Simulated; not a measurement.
## GaH3 (model cell, started as ReO3 type), mode at q = (-0.5, -0.5, -0.5) of 69.4i cm⁻¹, pattern of space group no. 140: energy from the parent against largest atomic shift, fitted and tested on a withheld row

System: GaH3 (model cell, started as ReO3 type), mode at q = (-0.5, -0.5, -0.5) of 69.4i cm⁻¹, pattern of space group no. 140, 2 Ga and 6 H in the cell. Cell as run: a = 4.861, b = 4.861, c = 4.861 Å, angles 90.0, 60.0, 60.0°, 8 atoms. From the study “GaH3 (model cell, started as ReO3 type): following an unstable mode”.

Method: DFT LDA, scalar-relativistic, plane waves, PAW. Settings shared by all rows: cutoff 420 eV, 10×10×10 k-mesh, Methfessel-Paxton occupations, smearing width 0.15 eV. How so shallow a well moves with the k mesh was not tested. Each path keeps the symmetry of its pattern, so a lower phase may lie along a pattern not tried. The q mesh stands for a supercell only 6.9 Å across, so branches between the solved wavevectors are rough. The starting cell was built on a prototype and not taken from a measurement, so the phase need not exist.

The table, with one value held back:

```csv
largest atomic shift (Å),energy from the parent (meV/atom)
0,0.000
0.04,-0.013
0.08,-0.044
0.14,-0.086
0.22,0.069
0.32,1.159
0.45,?
```

**Question.** Choose a law, fit it, and give the withheld energy from the parent (largest atomic shift = 0.45 Å).

**Law.** Measured from the parent, where it is zero, the energy is expanded in even powers of the amplitude, as for a mode whose two signs are alike. In symbols, E = c2 u² + c4 u⁴ + c6 u⁶, with energy from the parent in meV/atom.

**Fit.** Least squares on 5 rows gives c2 = -8.46757, c4 = 214.299 and c6 = -205.817.

```csv
largest atomic shift (Å),computed,fit,computed − fit
0.04,-0.013,-0.0130,0.0000
0.08,-0.044,-0.0455,0.0015
0.14,-0.086,-0.0852,-0.0008
0.22,0.069,0.0688,0.0002
0.32,1.159,1.1590,0.0000
```

The quadratic term is negative, so the parent is unstable along this mode; the fit's minimum lies at u = 0.143 Å, 0.0853 meV/atom down.

**Prediction.** At largest atomic shift = 0.45 Å the law predicts 5.3639 meV/atom. The computed value is 5.252 meV/atom, 0.1119 below the prediction (2.1 % of it). The row lies beyond the fitted rows, so this is an extrapolation. The miss is 150 times the rms residual of the fit, 0.0008.

So the prediction fails: the law follows the fitted rows but not this one.

Measured cost of this study's runs, whether or not they are used above (LDA, GaH3, cutoff 420 eV), all on 4 threads of Arm Neoverse V2, shared host:

| run | atoms | k-mesh | q-mesh | runs | wall time |
| --- | --- | --- | --- | --- | --- |
| SCF | 4 | 6×6×6 | – | 1 | 0.41 s |
| cell relaxation | 4 | 6×6×6 | – | 1 | 1.9 s |
| cell relaxation | 4 | 10×10×10 | – | 2 | 1.3 s each |
| DFPT phonons | 4 | 10×10×10 | – | 1 | 6.9 s |
| DFPT phonons | 4 | 10×10×10 | 2×2×2 | 1 | 29 s |
| SCF | 8 | 10×6×6 | – | 8 | 1.3 to 1.6 s each |
| cell relaxation | 8 | 10×6×6 | – | 1 | 16 s |
| cell relaxation | 8 | 8×8×10 | – | 1 | 7.8 s |
| DFPT phonons | 8 | 8×8×10 | – | 1 | 44 s |
| SCF | 8 | 10×10×10 | – | 7 | 1.3 to 3.3 s each |

[Logs are printed without paths, hosts, clocks, repeated set-up lines and the standing remarks that a program may print on its own settings, such as how far it seeks lower states.]

[Hosts, paths, dates, database ids (printed as entryN), source tags and the programs' standing remarks are cut or masked in the printed files.]
